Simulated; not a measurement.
# Te2W monolayer (2H): modes against uniaxial strain along the armchair direction, normal to a, with the width clamped, part 2 of 3

Wanted: the shifts of the zone-centre modes of Te2W monolayer (2H) with strain.

DFT PBEsol, scalar-relativistic, plane waves, PAW; PAW set soft_1.

So far: Set-up; Relaxation.

**3. Tight relaxation**

Phonons need small forces and stress, so the relaxation is finished with tight tolerances on 9×9×1 k points.

The input, input.yaml:

```yaml
crystal:
  lattice:
    - [3.4953824716, 0.0, 0.0]
    - [-1.7476912358, 3.0270900164, 0.0]
    - [0.0, 0.0, 31.0]
  atoms:
    - { symbol: W, position: [0.3333333333, 0.6666666667, 0.3225806452] }
    - { symbol: Te, position: [0.6666666667, 0.3333333333, 0.3809922086] }
    - { symbol: Te, position: [0.6666666667, 0.3333333333, 0.2641690817] }
  periodic: [true, true, false]
kpoints:
  mp_grid: { grid: [9, 9, 1] }
hamiltonian:
  xc: pbesol
  pseudopotentials: { kind: paw, paw: { folder: soft_1 }, xc_functional: pbe }
scf:
  occupations: { method: fixed }
output:
  forces: true
  stress: true
  eigenvalues: true
  write_density: true
  write_potential: true
  elf: true
  volumetric_format: npy
relax:
  adjacent_minimum: "off"
  f_tol: 0.001
  max_steps: 60
  cell: { stress_2d_tol: 0.002 }
```

Started as:

```console
> dft run input.yaml --threads 4 --pin off --max-ram 16384MiB --backend cpu --events-out ev --progress --plain --runs-dir out
```

Numbers of over 12 decimals in the logs are rounded to 6 here.

What it wrote:

```text
[...]
Crystal: 3 atoms, lattice volume = 328.006 Å³
Basis set: ecut = 420 eV, 6373 PW (Γ), exchange–correlation on 48×48×432 points (8 copies of the dense FFT grid, shifted against one another)
Bands: 28, of which v1, the nominal top of the filled ones, is band 23 counted from 1 (22 counted from 0)
Symmetry: 12 space group operations
[...]
k-points: 12 of 81 (time reversal used)
[...]
° read free of the cell's end (the report's vacuum.weakly_bound_levels)
--- Relaxed structure (3 steps of the walk, 3 accepted, 1 SCFs on fresh bases) ---
[...]
cell:  # Å, volume = 327.9833 Å³
    - [3.495262, 0, 0]
    - [-1.747631, 3.026985, 0]
    - [0, 0, 31.0]
  atoms:
    - { symbol: W, position: [0.333333, 0.666667, 0.322581] }
    - { symbol: Te, position: [0.666667, 0.333333, 0.380994] }
    - { symbol: Te, position: [0.666667, 0.333333, 0.264167] }
[key lines of the parts left out:]
SCF converged after 10 iterations
Free energy (F): -24060.970579 eV
Fermi energy:    -4.746128 eV
P = ½ c Tr σ = 0.0000 N/m
```

It took 15 s on 4 threads of Arm Neoverse V2, shared host; peak memory 0.62 GiB; 57 s of CPU time.

Little changed from the start: no atom moved by 0.005 Å and no cell edge by 0.1 %.

Electrostatic potential energy in the ac plane at fractional y = 0.333, with atoms of Te within 0.2 Å of it. With pseudopotentials it is smooth inside the atoms' cores, unlike the true potential.

Ten even steps from '_' (-30 eV) to '@' (0 eV), each cell a mean:
```
@@@@@@@@@@@@@@@@@@@@@@@@@@@@
@@@@@@@@@@@@@@@@@@@@@@@@@@@@
@@@@@@@@@@@@@@@@@@@@@@@@@@@@
@@@@@@@@@@@@@@@@@@@@@@@@@@@@
@@@@@@@@@@@@@@@@@@@@@@@@@@@@
@@@@@@@@@@@@@@@@@@@@@@@@@@@@
@@@@@@@@@@@@@@@@@@@@@@@@@@@@
@@@@@@@@@@@@@@@@@@@@@@@@@@@@
@@@@@@@@@@@@@@@@@@@@@@@@@@@@
@@@@@@@@@@@@@@@@@@@@@@@@@@@@
@@@@@@@@@@@@@@@@@@@@@@@@@@@@
@@@@@@@@@@@@@@@@@@@@@@@@@@@@
@@@@@@@@@@@@@@@@@@@@@@@@@@@@
@@@@@@@@@@@@@@@@%%%%%%@@@@@@
##%%@@@@%%++::..==++++::..--
############++==--====--==**
##**++++**######********####
##%%%%%%##++..__==##**::__::
@@@@@@@@@@%%##**++++++++##%%
@@@@@@@@@@@@@@@@@@@@@@@@@@@@
@@@@@@@@@@@@@@@@@@@@@@@@@@@@
@@@@@@@@@@@@@@@@@@@@@@@@@@@@
@@@@@@@@@@@@@@@@@@@@@@@@@@@@
@@@@@@@@@@@@@@@@@@@@@@@@@@@@
```
Columns run along a (3.5 Å; values clipped at the 3rd and 97th percentile), rows up along c (31.0 Å). Atoms in or near the plane, at fractional coordinates: Te at (0.67, 0.38), Te at (0.67, 0.26).

ELF in the ac plane at fractional y = 0.333, with atoms of Te within 0.2 Å of it. It is the smooth field of the valence electrons, not physical close to the nuclei.

Values, 24 rows by 14 columns, each cell a mean:
```
0.00 0.00 0.00 0.00 0.00 0.00 0.00 0.00 0.00 0.00 0.00 0.00 0.00 0.00
0.00 0.00 0.00 0.00 0.00 0.00 0.00 0.00 0.00 0.00 0.00 0.00 0.00 0.00
0.00 0.00 0.00 0.00 0.00 0.00 0.00 0.00 0.00 0.00 0.00 0.00 0.00 0.00
0.00 0.00 0.00 0.00 0.00 0.00 0.00 0.00 0.00 0.00 0.00 0.00 0.00 0.00
0.00 0.00 0.00 0.00 0.00 0.00 0.00 0.00 0.00 0.00 0.00 0.00 0.00 0.00
0.00 0.00 0.00 0.00 0.00 0.00 0.00 0.00 0.00 0.00 0.00 0.00 0.00 0.00
0.00 0.00 0.00 0.00 0.00 0.00 0.00 0.00 0.00 0.00 0.00 0.00 0.00 0.00
0.00 0.00 0.00 0.00 0.00 0.00 0.00 0.00 0.00 0.00 0.00 0.00 0.00 0.00
0.00 0.00 0.00 0.00 0.00 0.00 0.00 0.00 0.00 0.00 0.00 0.00 0.00 0.00
0.00 0.00 0.00 0.00 0.00 0.00 0.00 0.00 0.00 0.00 0.00 0.00 0.00 0.00
0.00 0.00 0.00 0.00 0.00 0.00 0.00 0.00 0.00 0.00 0.00 0.00 0.00 0.00
0.00 0.00 0.00 0.00 0.00 0.00 0.00 0.00 0.00 0.00 0.00 0.00 0.00 0.00
0.01 0.00 0.00 0.00 0.01 0.03 0.06 0.12 0.17 0.19 0.18 0.14 0.09 0.04
0.27 0.09 0.04 0.05 0.19 0.42 0.62 0.73 0.76 0.77 0.77 0.74 0.68 0.54
0.55 0.35 0.19 0.25 0.48 0.58 0.52 0.36 0.24 0.20 0.21 0.30 0.45 0.56
0.41 0.29 0.21 0.24 0.36 0.46 0.47 0.40 0.32 0.28 0.30 0.37 0.44 0.48
0.28 0.22 0.21 0.21 0.25 0.33 0.38 0.37 0.33 0.31 0.32 0.36 0.39 0.36
0.54 0.39 0.25 0.31 0.50 0.54 0.45 0.26 0.12 0.09 0.10 0.20 0.37 0.51
0.44 0.18 0.08 0.11 0.33 0.58 0.70 0.72 0.70 0.68 0.69 0.72 0.72 0.67
0.05 0.02 0.01 0.01 0.03 0.10 0.21 0.33 0.40 0.43 0.42 0.36 0.27 0.16
0.00 0.00 0.00 0.00 0.00 0.00 0.00 0.01 0.01 0.01 0.01 0.01 0.01 0.00
0.00 0.00 0.00 0.00 0.00 0.00 0.00 0.00 0.00 0.00 0.00 0.00 0.00 0.00
0.00 0.00 0.00 0.00 0.00 0.00 0.00 0.00 0.00 0.00 0.00 0.00 0.00 0.00
0.00 0.00 0.00 0.00 0.00 0.00 0.00 0.00 0.00 0.00 0.00 0.00 0.00 0.00
```
Columns run along a (3.5 Å), rows up along c (31.0 Å). Atoms in or near the plane, at fractional coordinates: Te at (0.67, 0.38), Te at (0.67, 0.26).

Valence density in the ac plane at fractional y = 0.333, with atoms of Te within 0.2 Å of it. It is the smooth field of the valence electrons, not physical close to the nuclei.

Values in e/Å³, 24 rows by 14 columns, each cell a mean:
```
 0  0  0  0  0  0  0  0  0  0  0  0  0  0
 0  0  0  0  0  0  0  0  0  0  0  0  0  0
 0  0  0  0  0  0  0  0  0  0  0  0  0  0
 0  0  0  0  0  0  0  0  0  0  0  0  0  0
 0  0  0  0  0  0  0  0  0  0  0  0  0  0
 0  0  0  0  0  0  0  0  0  0  0  0  0  0
 0  0  0  0  0  0  0  0  0  0  0  0  0  0
 0  0  0  0  0  0  0  0  0  0  0  0  0  0
 0  0  0  0  0  0  0  0  0  0  0  0  0  0
 0  0  0  0  0  0  0  0  0  0  0  0  0  0
 0  0  0  0  0  0  0  0  0  0  0  0  0  0
 0  0  0  0  0  0  0  0  0  0  0  0  0  0
 0  0  0  0  0  0  0  0  0  0  0  0  0  0
 0  0  0  0  0  0  0  0  0  0  0  0  0  0
 0  0  0  0  0  0  1  3  7  9  8  4  2  1
 0  0  0  0  0  0  0  1  2  2  2  1  1  0
 0  0  0  0  0  0  0  0  0  0  0  0  0  0
 0  0  0  0  0  0  1  3  8 11 10  5  2  1
 0  0  0  0  0  0  0  0  1  1  1  0  0  0
 0  0  0  0  0  0  0  0  0  0  0  0  0  0
 0  0  0  0  0  0  0  0  0  0  0  0  0  0
 0  0  0  0  0  0  0  0  0  0  0  0  0  0
 0  0  0  0  0  0  0  0  0  0  0  0  0  0
 0  0  0  0  0  0  0  0  0  0  0  0  0  0
```
Columns run along a (3.5 Å), rows up along c (31.0 Å). Atoms in or near the plane, at fractional coordinates: Te at (0.67, 0.38), Te at (0.67, 0.26).

The largest force component left is 0.0091 meV/Å, within the tolerances set.

**4. Zone-centre response at rest**

Phonons follow from the second derivative of the energy, found here by linear response.

The modes at rest are the reference of the series.

input.yaml, the sections that differ from step 3:

```yaml
crystal:
  lattice:
    - [3.4952615932, 0.0, 0.0]
    - [-1.7476307966, 3.0269853326, 0.0]
    - [0.0, 0.0, 31.0]
  atoms:
    - { symbol: W, position: [0.3333333333, 0.6666666667, 0.3225806452] }
    - { symbol: Te, position: [0.6666666667, 0.3333333333, 0.3809943546] }
    - { symbol: Te, position: [0.6666666667, 0.3333333333, 0.2641669358] }
  periodic: [true, true, false]
output:
  eigenvalues: true
phonons:
  method: dfpt
# kpoints, hamiltonian, scf: as in step 3
# relax: removed
```

What it wrote:

```text
Warning: crystal.symmetry: narrowed to the stabiliser of the run's FFT grids — unitary ops 12 → 6. A phonons.method: dfpt run fills in the rows of the dynamical matrix that it does not solve by its symmetry operations, which is exact only for operations that map its FFT grids onto themselves: filled in by any other, the frequencies could depend on the order in which like atoms are typed, or, by more than the grids' own error, on where the crystal sits among the grids' points. Excluded: 6 operations. The run can therefore solve more perturbations, solve them on more k-points, or both, and cost more. [rest of the remark cut]
[...]
Crystal: 3 atoms, lattice volume = 327.983 Å³
Basis set: ecut = 420 eV, 6373 PW (Γ), exchange–correlation on 48×48×432 points (8 copies of the dense FFT grid, shifted against one another)
Bands: 28, of which v1, the nominal top of the filled ones, is band 23 counted from 1 (22 counted from 0)
Symmetry: 12 space group operations
k-points: 25 of 81 (irreducible under 2 space group operations, time reversal used)
[...]
SCF iter   1: F=—  HF=-24061.469732 eV  |F-HF|=—  |Δ(HF+E_count)|=         —  Δρ=1.45e-2  dr2=2.77e0  ethr=3.10e-3  ⟨swp⟩=7.2  Hψ=3618  notcnv=0  defer=69
[...]
SCF iter  12: F=-24060.970579 eV  HF=-24060.970579 eV  |F-HF|=5.46e-11  |Δ(HF+E_count)|=  1.24e-10  Δρ=4.93e-8  dr2=1.01e-11  ethr=1.00e-12  ⟨swp⟩=28.1  Hψ=7905  notcnv=0
SCF 1 converged in 12 iterations: F = -24060.970579 eV  dr2 = 1.01e-11
[...]
DFPT response loops at Γ: preconditioner auto → none (the input reference at scf.mixing.eps_inf says where Resta's filter doesn't serve); β = 0.50; Broyden in place of MSR1
SCF converged after 12 iterations
Free energy (F): -24060.970579 eV
[...]
Internal energy: -24060.970579 eV  (E = F + TS)
E sigma→0 (E₀):  -24060.970579 eV
Fermi energy:    -4.746129 eV
[...]
--- Band table (eV; the first three rows and the last of 25) ---
  k-point 0: bands = [... 19 lower, -6.5362, -5.5870, -5.5870, -5.3713, -1.4818 (-1.4818°), -1.4818 (-1.4818°), -1.1913, -1.1913, ... 1 higher]
  k-point 1: bands = [... 19 lower, -6.3796, -5.8465, -5.6206, -5.3823, -2.1388, -2.0548, -1.5550 (-1.5550°), -1.2827, ... 1 higher]
  k-point 2: bands = [... 19 lower, -6.3901, -6.0461, -5.9659, -5.6049, -3.0571, -2.3164, -2.2323, -0.9367, ... 1 higher]
  k-point 24: bands = [... 19 lower, -7.8395, -7.3161, -6.1752, -5.2101, -3.3038, -2.6536, -2.4127, -0.7678, ... 1 higher]
  ° read free of the cell's end (the report's vacuum.weakly_bound_levels)
--- Phonons (Γ-DFPT): 6 representative perturbations + reference, on 25 of 81 k-points (Σ response iterations 24) ---
  ASR residual: 1.686e-4 → 0.000e0 eV/Å²; symmetrization residual: 3.607e-5 eV/Å²
  The last average, over the group as it would stand without the narrowing to the FFT grids, took up to 1.425e-5 eV/Å² of the zone centre's force constants
  ASR residual per site (eV/Å²): 1.69e-4 3.07e-5 9.59e-6
  Γ frequencies (cm⁻¹): 0.00 0.00 0.00 122.05 122.05 178.86 198.26 198.26 247.33
  non-analytic LO–TO correction: not included (Born effective charges unavailable; polar crystals: no LO–TO splitting at Γ)
```

Run time: 44 s. Hardware: 4 threads; peak memory 1.2 GiB; 2.8 min of CPU time.

Reading the cycles: dr2 is the Hartree energy of the density residual (eV), the measure of convergence; HF is the Harris–Foulkes estimate of the energy, which meets the free energy F at convergence.

This step gave:

```
sum-rule residual before enforcement                    : 1.69e-4 eV/Å²
point group                                             : -6m2
highest optical mode at the zone centre (no LO-TO term) : 247.3 cm⁻¹
lowest optical zone-centre mode                         : 122.0 cm⁻¹
```

Without the LO-TO term. Patterns of degenerate modes are one choice out of their space. Modes at Γ, with each element's share of the kinetic energy:

```csv
mode,frequency (cm⁻¹),symmetry,W %,Te %
1,0.0,acoustic,42,58
2,0.0,acoustic,42,58
3,0.0,acoustic,42,58
4,122.0,E'',0,100
5,122.0,E'',0,100
6,178.9,A1',0,100
7,198.3,E',58,42
8,198.3,E',58,42
9,247.3,A2'',58,42
```

Displacements in mode 4 (122.0 cm⁻¹), the largest set to 1:
```
W1   0.00  0.00  0.00
Te2  0.31  1.00  0.00
Te3 -0.31 -1.00  0.00
```

Displacements in mode 7 (198.3 cm⁻¹), the largest set to 1:
```
W1   0.00  1.00  0.00
Te2  0.00 -0.72  0.00
Te3  0.00 -0.72  0.00
```

Before it was imposed, the acoustic sum rule was missed by 1.7e-4 eV/Å². Small misses are needed for a sound result but don't prove that mesh and cutoff are converged. The lowest optical mode is real, 122 cm⁻¹.

**5. Relaxation of a member: uniaxial strain of +5 % along the armchair direction, normal to a, with the width clamped**

The cell takes a uniaxial strain of +5 % along the armchair direction, normal to a, with the width clamped. The cell is held, and the atoms relax in it.

input.yaml, the sections that differ from step 4:

```yaml
crystal:
  lattice:
    - [3.4952615932, 0.0, 0.0]
    - [-1.7476307966, 3.1783345991, 0.0]
    - [0.0, 0.0, 31.0]
  atoms:
    - { symbol: W, position: [0.3353388296, 0.6706776592, 0.3225806452] }
    - { symbol: Te, position: [0.6656639185, 0.3313278371, 0.3800799523] }
    - { symbol: Te, position: [0.6656639185, 0.3313278371, 0.2650813381] }
  periodic: [true, true, false]
scf:
  occupations: { method: gaussian, width: 0.02 }
output:
  forces: true
  stress: true
  eigenvalues: true
relax:
  adjacent_minimum: "off"
  f_tol: 0.001
  max_steps: 60
# kpoints, hamiltonian: as in step 4
# phonons: removed
```

What it wrote:

```text
[...]
--- Relaxed structure (4 steps of the walk, 3 accepted, 0 SCFs on fresh bases) ---
  F+E_penalty+E_count = -24060.89879248 eV   max|allowed force component| = 7.714e-4 eV/Å
  cell:  # Å, volume = 344.3824 Å³
    - [3.4952615932, 0.0, 0.0]
    - [-1.7476307966, 3.1783345991, 0.0]
    - [0.0, 0.0, 31.0]
  atoms:
    - { symbol: W, position: [0.335778, 0.671555, 0.3225806452] }
    - { symbol: Te, position: [0.665444, 0.330889, 0.379855] }
    - { symbol: Te, position: [0.665444, 0.330889, 0.265306] }
[key lines of the parts left out:]
SCF converged after 6 iterations
Free energy (F): -24060.898792 eV
Fermi energy:    -4.371257 eV
P = ½ c Tr σ = -2.3826 N/m
```

Run time: 26 s. Hardware: 4 threads; peak memory 0.71 GiB; 99 s of CPU time.

Relaxation path:

```csv
step,energy less that of the first step (eV),largest force component (eV/Å)
1,0.0000,0.1006
2,0.0069,0.3331
3,-0.0008,0.0043
4,-0.0008,0.0008
```

Relaxation step 2 was tried and not accepted.

Forces are held to the 4 operations that the run works with; a distortion that breaks them can't arise in this run.

The relaxed structure:

```xyz
3
Lattice="3.4953 0.0000 0.0000 -1.7476 3.1783 0.0000 0.0000 0.0000 31.0000" Properties=species:S:1:pos:R:3
W     0.0000    2.1344   10.0000
Te    1.7476    1.0517   11.7755
Te    1.7476    1.0517    8.2245
```

Numbers from this step:

```yaml
gap_on_the_k_mesh: 0.9340 eV
area_per_atom: 3.703 Å²
```

The largest force component left is 0.77 meV/Å.

**6. Modes of this member: uniaxial strain of +5 % along the armchair direction, normal to a, with the width clamped**

The zone-centre modes follow for uniaxial strain of +5 % along the armchair direction, normal to a, with the width clamped.

input.yaml, the sections that differ from step 5:

```yaml
crystal:
  lattice:
    - [3.4952615932, 0.0, 0.0]
    - [-1.7476307966, 3.1783345991, 0.0]
    - [0.0, 0.0, 31.0]
  atoms:
    - { symbol: W, position: [0.3357777309, 0.6715554618, 0.3225806452] }
    - { symbol: Te, position: [0.6654444679, 0.3308889358, 0.3798551446] }
    - { symbol: Te, position: [0.6654444679, 0.3308889358, 0.2653061458] }
  periodic: [true, true, false]
scf:
  occupations: { method: fixed }
output:
  eigenvalues: true
phonons:
  method: dfpt
# kpoints, hamiltonian: as in step 5
# relax: removed
```

What it wrote:

```text
[...]
Crystal: 3 atoms, lattice volume = 344.382 Å³
Basis set: ecut = 420 eV, 6657 PW (Γ), exchange–correlation on 60×60×432 points (8 copies of the dense FFT grid, shifted against one another)
Bands: 28, of which v1, the nominal top of the filled ones, is band 23 counted from 1 (22 counted from 0)
Symmetry: 4 space group operations
k-points: 25 of 81 (irreducible under 2 space group operations, time reversal used)
[...]
SCF iter   1: F=—  HF=-24061.321052 eV  |F-HF|=—  |Δ(HF+E_count)|=         —  Δρ=1.39e-2  dr2=2.16e0  ethr=3.10e-3  ⟨swp⟩=7.1  Hψ=3614  notcnv=0  defer=72
[...]
SCF iter  11: F=-24060.898792 eV  HF=-24060.898792 eV  |F-HF|=1.49e-10  |Δ(HF+E_count)|=  5.02e-10  Δρ=6.19e-8  dr2=1.20e-11  ethr=1.00e-12  ⟨swp⟩=27.6  Hψ=7782  notcnv=0
SCF 1 converged in 11 iterations: F = -24060.898792 eV  dr2 = 1.20e-11
[...]
SCF converged after 11 iterations
Free energy (F): -24060.898792 eV
[...]
Internal energy: -24060.898792 eV  (E = F + TS)
E sigma→0 (E₀):  -24060.898792 eV
Fermi energy:    -4.838238 eV
[...]
--- Band table (eV; the first three rows and the last of 25) ---
  k-point 0: bands = [... 19 lower, -6.5571, -5.9956, -5.6609, -5.2009, -1.9665 (-1.9665°), -1.7861 (-1.7861°), -1.6538 (-1.6538°), -1.2472, ... 1 higher]
  k-point 1: bands = [... 19 lower, -6.4190, -5.8737, -5.8698, -5.2786, -2.5530, -2.3763, -1.5623 (-1.5623°), -1.4552, ... 1 higher]
  k-point 2: bands = [... 19 lower, -6.3268, -6.0859, -6.0422, -5.6336, -3.1900, -2.4770, -2.2028, -1.0687, ... 1 higher]
  k-point 24: bands = [... 19 lower, -7.8096, -7.2275, -6.0495, -5.4769, -3.3639, -2.7201, -2.5723, -0.8305, ... 1 higher]
  ° read free of the cell's end (the report's vacuum.weakly_bound_levels)
[...]
ASR residual: 2.942e-5 → 0.000e0 eV/Å²; symmetrization residual: 8.520e-6 eV/Å²
[...]
ASR residual per site (eV/Å²): 2.94e-5 1.56e-5 1.68e-5
  Γ frequencies (cm⁻¹): 0.00 0.00 0.00 119.55 121.61 177.06 193.72 197.53 242.49
[...]
```

The job ended after 62 s (4 threads; peak memory 1.3 GiB).

Numbers from this step:

```yaml
sum_rule_residual_before_enforcement: 2.94e-5 eV/Å²
point_group: mm2
highest_optical_mode_at_the_zone_centre_no_lo_to_term: 242.5 cm⁻¹
lowest_optical_zone_centre_mode: 119.5 cm⁻¹
```

Without the LO-TO term. Patterns of degenerate modes are one choice out of their space. Modes at Γ, with each element's share of the kinetic energy:

```csv
mode,frequency (cm⁻¹),symmetry,W %,Te %
1,0.0,acoustic,42,58
2,0.0,acoustic,42,58
3,0.0,acoustic,42,58
4,119.5,B1,0,100
5,121.6,A2,0,100
6,177.1,A1,4,96
7,193.7,A1,54,46
8,197.5,B2,58,42
9,242.5,B1,58,42
```

The lowest optical mode is real, 120 cm⁻¹, and the highest lies at 242.5 cm⁻¹.

**7. A member of the series: uniaxial strain of -3 % along the armchair direction, normal to a, with the width clamped**

The cell takes a uniaxial strain of -3 % along the armchair direction, normal to a, with the width clamped. The cell is held, and the atoms relax in it.

input.yaml, the sections that differ from step 6:

```yaml
crystal:
  lattice:
    - [3.4952615932, 0.0, 0.0]
    - [-1.7476307966, 2.9361757727, 0.0]
    - [0.0, 0.0, 31.0]
  atoms:
    - { symbol: W, position: [0.3321731242, 0.6643462485, 0.3225806452] }
    - { symbol: Te, position: [0.6672467712, 0.3344935424, 0.3814576753] }
    - { symbol: Te, position: [0.6672467712, 0.3344935424, 0.2637036151] }
  periodic: [true, true, false]
scf:
  occupations: { method: gaussian, width: 0.02 }
output:
  forces: true
  stress: true
  eigenvalues: true
relax:
  adjacent_minimum: "off"
  f_tol: 0.001
  max_steps: 60
# kpoints, hamiltonian: as in step 6
# phonons: removed
```

What it wrote:

```text
[...]
Crystal: 3 atoms, lattice volume = 318.144 Å³
Basis set: ecut = 420 eV, 6203 PW (Γ), exchange–correlation on 48×48×432 points (8 copies of the dense FFT grid, shifted against one another)
Bands: 28, of which v1, the nominal top of the filled ones, is band 23 counted from 1 (22 counted from 0)
Symmetry: 4 space group operations
[...]
--- Relaxed structure (4 steps of the walk, 3 accepted, 0 SCFs on fresh bases) ---
  F+E_penalty+E_count = -24060.93923485 eV   max|allowed force component| = 1.695e-4 eV/Å
  cell:  # Å, volume = 318.1438 Å³
    - [3.4952615932, 0.0, 0.0]
    - [-1.7476307966, 2.9361757727, 0.0]
    - [0.0, 0.0, 31.0]
  atoms:
    - { symbol: W, position: [0.331549, 0.663097, 0.3225806452] }
    - { symbol: Te, position: [0.667559, 0.335118, 0.381690] }
    - { symbol: Te, position: [0.667559, 0.335118, 0.263471] }
[key lines of the parts left out:]
SCF converged after 4 iterations
Free energy (F): -24060.939235 eV
Fermi energy:    -4.028235 eV
P = ½ c Tr σ = 1.8939 N/m
```

It took 23 s on 4 threads; peak memory 0.69 GiB; 87 s of CPU time.

[end of part 2 of 3]

[Logs are printed without paths, hosts, clocks, repeated set-up lines and the standing remarks that a program may print on its own settings, such as how far it seeks lower states.]

[Hosts, paths, dates, database ids (printed as entryN), source tags and the programs' standing remarks are cut or masked in the printed files.]
